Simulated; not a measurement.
# Simulated STM of 1T-SbSI, 2 layers, AB, part 2 of 4

Aim: Tersoff-Hamann images and vacuum spectra of 1T-SbSI, 2 layers, AB.

Plane-wave DFT, PBE-D4, built-in PAW (the session's first sound run).

So far. Step 2 (Relaxing the slab): The lattice constant a goes from 4.137 to 4.019 Å.

### 3. Images and spectra

This step: plane-wave DFT, PBE-D4, built-in PAW; Tersoff-Hamann images.

In the Tersoff-Hamann model the current follows the density of the states between the Fermi level and the bias, at the tip's place. That density is a faint tail, so the mesh is dense, empty bands are added and converged tightly, and narrow windows give the spectrum.

The cell differs from the one that the last finished run ended in (c 48.794 → 27.053 Å).

File input.yaml:

```yaml
crystal:
  lattice:
    - [4.0187200831, 0.0, 0.0]
    - [-2.0093600416, 3.4803136827, 0.0]
    - [0.0, 0.0, 27.0532290972]
  atoms:
    - { symbol: I, position: [0.6666666667, 0.3333333333, 0.3141953949] }
    - { symbol: Sb, position: [0.0, 0.0, 0.3934518483] }
    - { symbol: S, position: [0.3333333333, 0.6666666667, 0.4426485247] }
    - { symbol: I, position: [0.0, 0.0, 0.5572949866] }
    - { symbol: Sb, position: [0.3333333333, 0.6666666667, 0.6365712616] }
    - { symbol: S, position: [0.6666666667, 0.3333333333, 0.6858046051] }
kpoints:
  mp_grid: { grid: [18, 18, 1] }
hamiltonian:
  xc: pbe
  dispersion: d4
scf:
  occupations: { method: fermi_dirac, width: 0.05 }
  convergence: { dr2_threshold: 1.0e-09 }
  n_extra_bands: 13
efield:
  axis: 3
  dipole_correction: true
  ramp_position: 0.97
  ramp_width: 0.06
output:
  band_densities:
    - { e_range: [-1.0, 0] }
    - { e_range: [-1.5, 0] }
    - { e_range: [-2.5, 0] }
    - { e_range: [0, 1.0] }
    - { e_range: [0, 1.5] }
    - { e_range: [0, 2.5] }
    - { e_range: [-3.0, -2.8] }
    - { e_range: [-2.8, -2.6] }
    - { e_range: [-2.6, -2.4] }
    - { e_range: [-2.4, -2.2] }
    - { e_range: [-2.2, -2.0] }
    - { e_range: [-2.0, -1.8] }
    - { e_range: [-1.8, -1.6] }
    - { e_range: [-1.6, -1.4] }
    - { e_range: [-1.4, -1.2] }
    - { e_range: [-1.2, -1.0] }
    - { e_range: [-1.0, -0.8] }
    - { e_range: [-0.8, -0.6] }
    - { e_range: [-0.6, -0.4] }
    - { e_range: [-0.4, -0.2] }
    - { e_range: [-0.2, 0.0] }
    - { e_range: [0.0, 0.2] }
    - { e_range: [0.2, 0.4] }
    - { e_range: [0.4, 0.6] }
    - { e_range: [0.6, 0.8] }
    - { e_range: [0.8, 1.0] }
    - { e_range: [1.0, 1.2] }
    - { e_range: [1.2, 1.4] }
    - { e_range: [1.4, 1.6] }
    - { e_range: [1.6, 1.8] }
    - { e_range: [1.8, 2.0] }
    - { e_range: [2.0, 2.2] }
    - { e_range: [2.2, 2.4] }
    - { e_range: [2.4, 2.6] }
    - { e_range: [2.6, 2.8] }
    - { e_range: [2.8, 3.0] }
  band_residual_tolerance: 0.0001
  dos: { projected: true, e_range: [-5, 4] }
  write_potential: true
  write_density: true
  volumetric_format: npy
```

Launch:

```sh
$ dft run input.yaml --threads 4 --pin off --max-ram 6144MiB --backend cpu --events-out ev --progress --plain --runs-dir out
```

Numbers of over 12 decimals in the logs are rounded to 6 here.

The program printed:

```text
[...]
Crystal: 6 atoms, lattice volume = 378.377 Å³
Basis set: ecut = 420 eV, 7435 PW (Γ)
Bands: 51, of which v1, the nominal top of the filled ones, is band 38 counted from 1 (37 counted from 0)
Symmetry: 6 space group operations
[...]
k-points: 37 of 324 (time reversal used)
[...]
SCF iter   1: F=—  HF=-29802.481331 eV  |F-HF|=—  |Δ(HF+E_count)|=         —  Δρ=1.39e-3  dr2=4.28e-2  ethr=1.77e-3  p=-0.023 e·Å  D=-1.09e-2 V/Å  ΔV_dip=0.30 eV  dr2_dipole=6.50e-3  V_vac-E_F(+/−)=4.90/4.60 eV  ⟨swp⟩=12.7  Hψ=10475  notcnv=0  defer=34
efield: sawtooth ramp at fractional position 0.9700 (set: `efield.ramp_position`, or a place that a band, a saddle search or an elastic batch's reference lends), width 0.0600; the density the first Hamiltonian is built on has a dipole p = -0.023 e·Å; the dipole correction subtracts the counter field D = -1.09e-2 V/Å, which shifts the + side's vacuum level by +0.30 eV against the − side's; the planar-averaged density in the ramp window peaks in size at 1.0e-5 e/Å³
[...]
SCF iter   2: F=—  HF=-29802.484541 eV  |F-HF|=—  |Δ(HF+E_count)|=   3.21e-3  Δρ=1.57e-3  dr2=6.78e-2  ethr=5.63e-5  p=-0.064 e·Å  D=-3.05e-2 V/Å  ΔV_dip=0.83 eV  dr2_dipole=1.25e-2  V_vac-E_F(+/−)=5.36/4.53 eV  ⟨swp⟩=3.6  Hψ=3844  notcnv=0  defer=240
[...]
SCF iter  11: F=-29802.478595 eV  HF=-29802.478595 eV  |F-HF|=4.18e-10  |Δ(HF+E_count)|=   1.36e-9  Δρ=3.08e-7  dr2=4.29e-10  ethr=1.32e-12  p=-0.057 e·Å  D=-2.71e-2 V/Å  ΔV_dip=0.73 eV  dr2_dipole=4.77e-11  V_vac-E_F(+/−)=5.31/4.57 eV  ⟨swp⟩=16.8  Hψ=9812  notcnv=0
SCF 1 converged in 11 iterations: F = -29802.478595 eV  dr2 = 4.29e-10
[...]
WARN: The output density's exchange-correlation potential varies sharply where the density is thin. Do not read a vacuum level from v_tot or v_xc, or from such a field of the output density. On a cell that repeats whose density bears no net charge and no dipole along the vacuum's axis use v_es (v_loc + v_h of the components); under efield.dipole_correction with no amplitude use v_es + v_field, which holds any externa [...]
SCF converged after 11 iterations
Free energy (F): -29802.478595 eV
[...]
Internal energy: -29802.478595 eV  (E = F + TS)
E sigma→0 (E₀):  -29802.478595 eV
Entropy (-TS):   -0.000000 eV (-0.000 meV/atom)
Fermi energy:    1.097263 eV
Dipole field:    D = -0.027077 V/Å  (p = -0.056620 e·Å, saw-weighted, corrected)
Work function:   Φ+ = 5.3054 eV   Φ− = 4.5729 eV
Levels:          The Fermi level and band energies are counted from a zero that moves with the ramp; work functions are not
[...]
--- Band table (eV; the first three rows and the last of 37) ---
  k-point 0: bands = [... 34 lower, -0.4858, -0.2048, -0.2048, -0.1027, 1.6739, 2.1409, 2.3854, 2.3854, ... 9 higher]
  k-point 1: bands = [... 34 lower, -0.4994, -0.2196, -0.2167, 0.0400, 1.7788, 2.1798, 2.4032, 2.4399, ... 9 higher]
  k-point 2: bands = [... 34 lower, -0.5427, -0.2552, -0.0332, 0.2564, 1.8698, 2.2082, 2.5581, 2.5886, ... 9 higher]
  k-point 36: bands = [... 34 lower, -1.4453, -1.3389, -0.3054, -0.0254, 3.1423, 3.1954, 3.5874, 3.6960, ... 9 higher]
--- Band densities, each state counted as filled ---
  window                                       electrons  max residual (eV)  cut levels
  e_range: [-1, 0]                              0.888889             2.0e-6           0
  e_range: [-1.5, 0]                            3.450617             2.5e-6           0
  e_range: [-2.5, 0]                            9.240741             3.7e-6           0
  e_range: [0, 1]                               0.506173             1.9e-5           0
  e_range: [0, 1.5]                             2.728395             2.7e-5           0
  e_range: [0, 2.5]                             8.907407             3.5e-5           0
  e_range: [-3, -2.8]                           1.333333             3.3e-6           0
  e_range: [-2.8, -2.6]                         1.098765             3.9e-6           0
  e_range: [-2.6, -2.4]                         1.135802             3.3e-6           0
  e_range: [-2.4, -2.2]                         1.425926             3.1e-6           0
  e_range: [-2.2, -2]                           1.407407             3.7e-6           0
  e_range: [-2, -1.8]                           1.055556             2.8e-6           0
  e_range: [-1.8, -1.6]                         1.024691             2.6e-6           0
  e_range: [-1.6, -1.4]                         0.987654             2.7e-6           0
  e_range: [-1.4, -1.2]                         0.796296             2.0e-6           0
  e_range: [-1.2, -1]                           1.086420             2.1e-6           0
  e_range: [-1, -0.8]                           0.555556             2.0e-6           0
  e_range: [-0.8, -0.6]                         0.333333             1.7e-6           0
  e_range: [-0.6, -0.4]                         0.000000                  -           0
  e_range: [-0.4, -0.2]                         0.000000                  -           0
  e_range: [-0.2, 0]                            0.000000                  -           0
  e_range: [0, 0.2]                             0.000000                  -           0
  e_range: [0.2, 0.4]                           0.000000                  -           0
  e_range: [0.4, 0.6]                           0.006173             1.3e-5           0
  e_range: [0.6, 0.8]                           0.148148             1.9e-5           0
  e_range: [0.8, 1]                             0.351852             1.8e-5           0
  e_range: [1, 1.2]                             0.709877             1.7e-5           0
  e_range: [1.2, 1.4]                           0.882716             2.7e-5           0
  e_range: [1.4, 1.6]                           0.827160             2.1e-5           0
  e_range: [1.6, 1.8]                           1.037037             1.8e-5           0
  e_range: [1.8, 2]                             1.000000             2.4e-5           0
  e_range: [2, 2.2]                             1.395062             2.4e-5           0
  e_range: [2.2, 2.4]                           1.537037             3.5e-5           0
  e_range: [2.4, 2.6]                           1.709877             2.7e-5           0
  e_range: [2.6, 2.8]                           1.253086             3.5e-5           0
  e_range: [2.8, 3]                             1.129630             3.2e-5           0
```

Elapsed: 23 s, on 4 threads of Arm Neoverse V2, shared host; peak memory 1.2 GiB; 91 s of CPU time.

Numbers from this step:

- dipole along the normal: -0.05662 e·Å
- decay constant at -1 V: 1.308 Å⁻¹
- decay constant at -1.5 V: 1.359 Å⁻¹
- decay constant at -2.5 V: 1.422 Å⁻¹
- decay constant at +1 V: 1.112 Å⁻¹
- decay constant at +1.5 V: 1.096 Å⁻¹
- decay constant at +2.5 V: 1.073 Å⁻¹
- step between the vacuum levels: 0.7325 eV

Tip height over the top atom over a1 and a2. Constant current at the density 7.740e-06 e/Å^3, sample bias +1.5 V.

Ten even steps from '_' (3.94 Å) to '@' (4.07 Å):
```
______....::::--====++++++++++++++====--::::....______
______....::----======++++++++======----::....________
__......::::----==================----::::......______
......::::::------============------::::::............
::::::::::--------==========--------::::::::::........
::::------------------------------------::::::::::::::
------------------------------------------------------
========------------------------======================
============--------------============++++++++++++++++
++++========------------========++++++++**********++++
++++++======----------======++++++********####********
**++++======--------======++++****##################**
**++++======------======++++****####%%%%%%%%%%%%####**
**++++====--------====++++****##%%%%%%@@@@@@%%%%%%##**
**++====----------====++****##%%%%@@@@@@@@@@@@%%%%##**
++++====--------====++++**##%%%%@@@@@@@@@@@@@@%%%%##**
++====----------====++**####%%@@@@@@@@@@@@@@@@%%####**
====----::::----====++**##%%%%@@@@@@@@@@@@@@%%%%##**++
==----::::::----==++++**##%%@@@@@@@@@@@@@@@@%%##**++++
--::::::::::::--==++****##%%@@@@@@@@@@@@@@%%##****++==
::::......::::--==++**####%%@@@@@@@@@@@@%%####**++==--
::........::::--==++**####%%%%@@@@@@%%%%####**++==--::
....__......::--==++****##%%%%%%%%%%%%##****++==--::..
________....::--==++****####%%%%%%####****++==--::....
________....::--==++++**############**++++==--::....__
________....::--==++++**************++++==--::....____
________..::::--====++++********++++====--::::..______
```
Columns: a1 from 0 to 0.963; rows upwards: a2 from 0 to 0.963.

Tip height over the top atom over a1 and a2. Constant current at the density 2.016e-04 e/Å^3, sample bias -1.5 V.

Ten even steps from '_' (2.10 Å) to '@' (2.78 Å):
```
......::::----====++++++++++++++++++====----::::......
......::::::----====================----::::::........
::::::::::::::----------------------::::::::::::::....
::::::::::::::::::::::::::::::::::::::::::::::::::::::
----::::::::::::::::::::::::::::::::::::::------------
------::::::....................::::::------==========
====----::::....__________....::::----======++++++++==
++====--::::..____________..::::--====++++++++**++++++
++++==--::::..__________..::::--==++++****************
**++==--::::..________..::::--==++******##########****
**++==--::::..______..::::--==++****######%%%%######**
**++==--::::..____..::::--==++**####%%%%%%%%%%%%%%####
**++==--::::......::::--==++**####%%%%%%@@@@%%%%%%####
**++==--::::....::::--==++**####%%%%@@@@@@@@@@%%%%####
**++==--::::..::::--==++**####%%%%@@@@@@@@@@@@%%%%####
**++==--::::::::--==++**####%%%%@@@@@@@@@@@@@@%%%%####
**++==--::::::--==++****##%%%%@@@@@@@@@@@@@@@@%%%%##**
++==--::::::::--==++**##%%%%@@@@@@@@@@@@@@@@@@%%%%##**
++==--::::::--==++****##%%%%@@@@@@@@@@@@@@@@%%%%##****
==--::::::::--==++**####%%@@@@@@@@@@@@@@@@@@%%####**++
----::::::----==++**##%%%%@@@@@@@@@@@@@@@@%%%%##**++==
--::::::::--==++++**##%%%%%%@@@@@@@@@@%%%%%%##**++++==
::::..::::--==++****####%%%%%%%%%%%%%%%%####****++==--
::....::::--==++++**####%%%%%%%%%%%%%%####**++++==--::
........::--==++++****################****++++==--::..
........::--====++******##########******++====--::....
__....::::----==++++****************++++==----::::....
```
Columns: a1 from 0 to 0.963; rows upwards: a2 from 0 to 0.963.

Tip height over the top atom over a1 and a2. Constant current at the density 3.301e-06 e/Å^3, sample bias -1.5 V.

Values in Å, 12 rows by 16 columns, each cell a mean:
```
3.93 3.93 3.94 3.95 3.96 3.97 3.97 3.97 3.97 3.97 3.96 3.95 3.95 3.94 3.93 3.93
3.94 3.94 3.93 3.93 3.92 3.92 3.92 3.92 3.92 3.92 3.93 3.93 3.94 3.94 3.95 3.95
3.96 3.95 3.93 3.90 3.89 3.87 3.87 3.88 3.89 3.91 3.93 3.95 3.97 3.98 3.98 3.98
3.98 3.96 3.92 3.89 3.86 3.85 3.85 3.87 3.90 3.94 3.97 3.99 4.01 4.02 4.02 4.01
4.00 3.96 3.92 3.88 3.86 3.85 3.87 3.91 3.95 3.99 4.03 4.05 4.07 4.07 4.06 4.04
4.01 3.96 3.92 3.89 3.88 3.89 3.92 3.97 4.01 4.05 4.08 4.10 4.10 4.10 4.08 4.05
4.01 3.96 3.92 3.90 3.91 3.94 3.98 4.02 4.06 4.10 4.12 4.13 4.13 4.11 4.09 4.05
3.99 3.95 3.93 3.92 3.94 3.98 4.02 4.07 4.10 4.13 4.14 4.14 4.13 4.11 4.08 4.04
3.97 3.95 3.93 3.95 3.98 4.01 4.06 4.09 4.12 4.13 4.14 4.13 4.12 4.09 4.05 4.01
3.95 3.94 3.94 3.96 3.99 4.03 4.06 4.09 4.11 4.12 4.12 4.10 4.08 4.05 4.02 3.98
3.93 3.93 3.94 3.97 4.00 4.03 4.05 4.07 4.08 4.08 4.08 4.06 4.04 4.01 3.98 3.95
3.92 3.93 3.94 3.96 3.98 4.00 4.02 4.03 4.04 4.03 4.02 4.01 3.99 3.96 3.94 3.93
```
Columns: a1 from 0 to 0.963; rows upwards: a2 from 0 to 0.963.

Tip height over the top atom over a1 and a2. Constant current at the density 6.380e-06 e/Å^3, sample bias -2.5 V.

Ten even steps from '0' (3.86 Å) to '9' (4.16 Å):
```
001112233444444444332211100
011112223333333333222111100
111112222222222222221111111
111111112222222211111111111
222211111111111111122222222
222211110000001111222233333
332211100000001112233344443
433221000000001223344444444
443221000000012234455555555
543221000000122345566666665
543221000001223455667777665
543221000012234566777877766
543221000122345677888888776
543221111223456778899988776
543221112234567889999998876
543211112345677899999998776
543211123455678999999998765
432211223456788999999988765
432212234566789999999987665
322112234567789999999877654
221112234567889999998876543
211112344567788999887765443
111112344567788888877654432
111112344566777877766544321
000112344566677776665443211
000112334555666665554332110
000112234455555555443221100
```
Columns: a1 from 0 to 0.963; rows upwards: a2 from 0 to 0.963.

Density over a1 and a2. Constant height 4 Å over the top atom, sample bias -1.5 V.

Ten even steps from '0' (2.24 × 1e-6 e/Å³) to '9' (5.03 × 1e-6 e/Å³):
```
111222223333333333322222111
111222222222222222222221111
222111122222222222111122222
222111111111111111111222222
222111111000001111112222222
222111100000000111122223332
322211000000000112223333333
332211000000001122333444443
332210000000001223344455444
432210000000012234455555554
432210000000122344566666654
432210000001223455677777655
432210000012234566778877665
432211001122345677888887765
432211111223456778999987765
432211112234567789999987765
432211122344567899999987654
332111123345678999999987654
322111223456778999999877654
322112233456788999998876543
222122234456788999988765443
222222234556778888877655432
221222334556777777776554332
211222334456667776665443322
111222334455566665554433222
111222233444555554443322221
111222233344444444333222211
```
Columns: a1 from 0 to 0.963; rows upwards: a2 from 0 to 0.963.

Table of local density of states 4 A over the top atom by energy, zero at the Fermi level of the run, which the smearing sets inside the gap; values in e/(Å³ eV):

| energy (eV) | mean over the cell | over S (atom 6) | over Sb (atom 5) |
| --- | --- | --- | --- |
| -2.90 | 1.5e-6 | 2.9e-6 | 9.1e-7 |
| -2.70 | 3.0e-6 | 4.9e-6 | 2.0e-6 |
| -2.50 | 4.4e-6 | 7.5e-6 | 3.0e-6 |
| -2.30 | 4.2e-6 | 7.9e-6 | 3.0e-6 |
| -2.10 | 3.9e-6 | 6.9e-6 | 2.8e-6 |
| -1.90 | 2.2e-6 | 3.6e-6 | 1.7e-6 |
| -1.70 | 2.2e-6 | 3.0e-6 | 1.7e-6 |
| -1.50 | 1.5e-6 | 2.5e-6 | 4.9e-7 |
| -1.30 | 2.2e-6 | 3.4e-6 | 1.2e-6 |
| -1.10 | 4.6e-6 | 6.4e-6 | 3.5e-6 |
| -0.90 | 3.7e-6 | 5.8e-6 | 2.6e-6 |
| -0.70 | 4.8e-6 | 7.5e-6 | 3.5e-6 |
| -0.50 | 0 | 0 | 0 |
| -0.30 | 0 | 0 | 0 |
| -0.10 | 0 | 0 | 0 |
| 0.10 | 0 | 0 | 0 |
| 0.30 | 0 | 0 | 0 |
| 0.50 | 3.4e-11 | 1.3e-10 | 2.0e-12 |
| 0.70 | 2.0e-7 | 2.1e-7 | 1.9e-7 |
| 0.90 | 2.0e-6 | 2.4e-6 | 1.9e-6 |
| 1.10 | 8.1e-6 | 8.2e-6 | 8.5e-6 |
| 1.30 | 1.7e-5 | 2.0e-5 | 1.6e-5 |
| 1.50 | 1.6e-5 | 1.9e-5 | 1.4e-5 |
| 1.70 | 1.6e-5 | 2.1e-5 | 1.4e-5 |
| 1.90 | 1.5e-5 | 2.2e-5 | 1.2e-5 |
| 2.10 | 1.7e-5 | 2.5e-5 | 1.2e-5 |
| 2.30 | 2.0e-5 | 2.5e-5 | 1.4e-5 |
| 2.50 | 4.1e-5 | 4.7e-5 | 3.0e-5 |
| 2.70 | 3.8e-5 | 4.2e-5 | 3.0e-5 |
| 2.90 | 6.5e-5 | 7.2e-5 | 8.0e-5 |

States from -2.5 to 0 eV. The planar mean of the window's density by height over the top atom:

| height over the top atom (Å) | planar mean of the window's density (e/Å³) |
| --- | --- |
| 1.50 | 0.00792 |
| 1.75 | 0.00393 |
| 2.00 | 0.00193 |
| 2.25 | 9.5e-4 |
| 2.50 | 4.6e-4 |
| 2.75 | 2.3e-4 |
| 3.00 | 1.1e-4 |
| 3.25 | 5.4e-5 |
| 3.50 | 2.7e-5 |
| 3.75 | 1.3e-5 |
| 4.00 | 6.4e-6 |
| 4.25 | 3.1e-6 |
| 4.50 | 1.5e-6 |
| 4.75 | 7.6e-7 |
| 5.00 | 3.8e-7 |
| 5.25 | 1.9e-7 |
| 5.50 | 9.4e-8 |
| 5.75 | 4.7e-8 |
| 6.00 | 2.4e-8 |
| 6.25 | 1.2e-8 |
| 6.50 | 6.0e-9 |
| 6.75 | 3.1e-9 |

Projected DOS per atom over height of the atomic layer and energy from the Fermi level. Layers: I Sb S I Sb S from below.

Ten even steps from '_' (0.00 states/eV) to '@' (2.63 states/eV), each cell a mean:
```
____________
____________
______..++--
..**--::@@==
::@@==..++::
..++....==..
..++....==..
..==________
____________
____________
____________
______....::
::..----..--
==..--++__::
**__::##__--
**__--@@__++
@@__==--..==
==__--::..--
::..------==
----==::::--
::::--::::::
::----::::::
```
Columns: height of the atomic layer (Å) from 8.5 to 18.6 (not evenly spaced); rows upwards: energy from the Fermi level (eV) from -4.97 to 3.92.

(Continued in part 3 of 4.)

[Logs are printed without paths, hosts, clocks, repeated set-up lines and the standing remarks that a program may print on its own settings, such as how far it seeks lower states.]

[Hosts, paths, dates, database ids (printed as entryN), source tags and the programs' standing remarks are cut or masked in the printed files.]
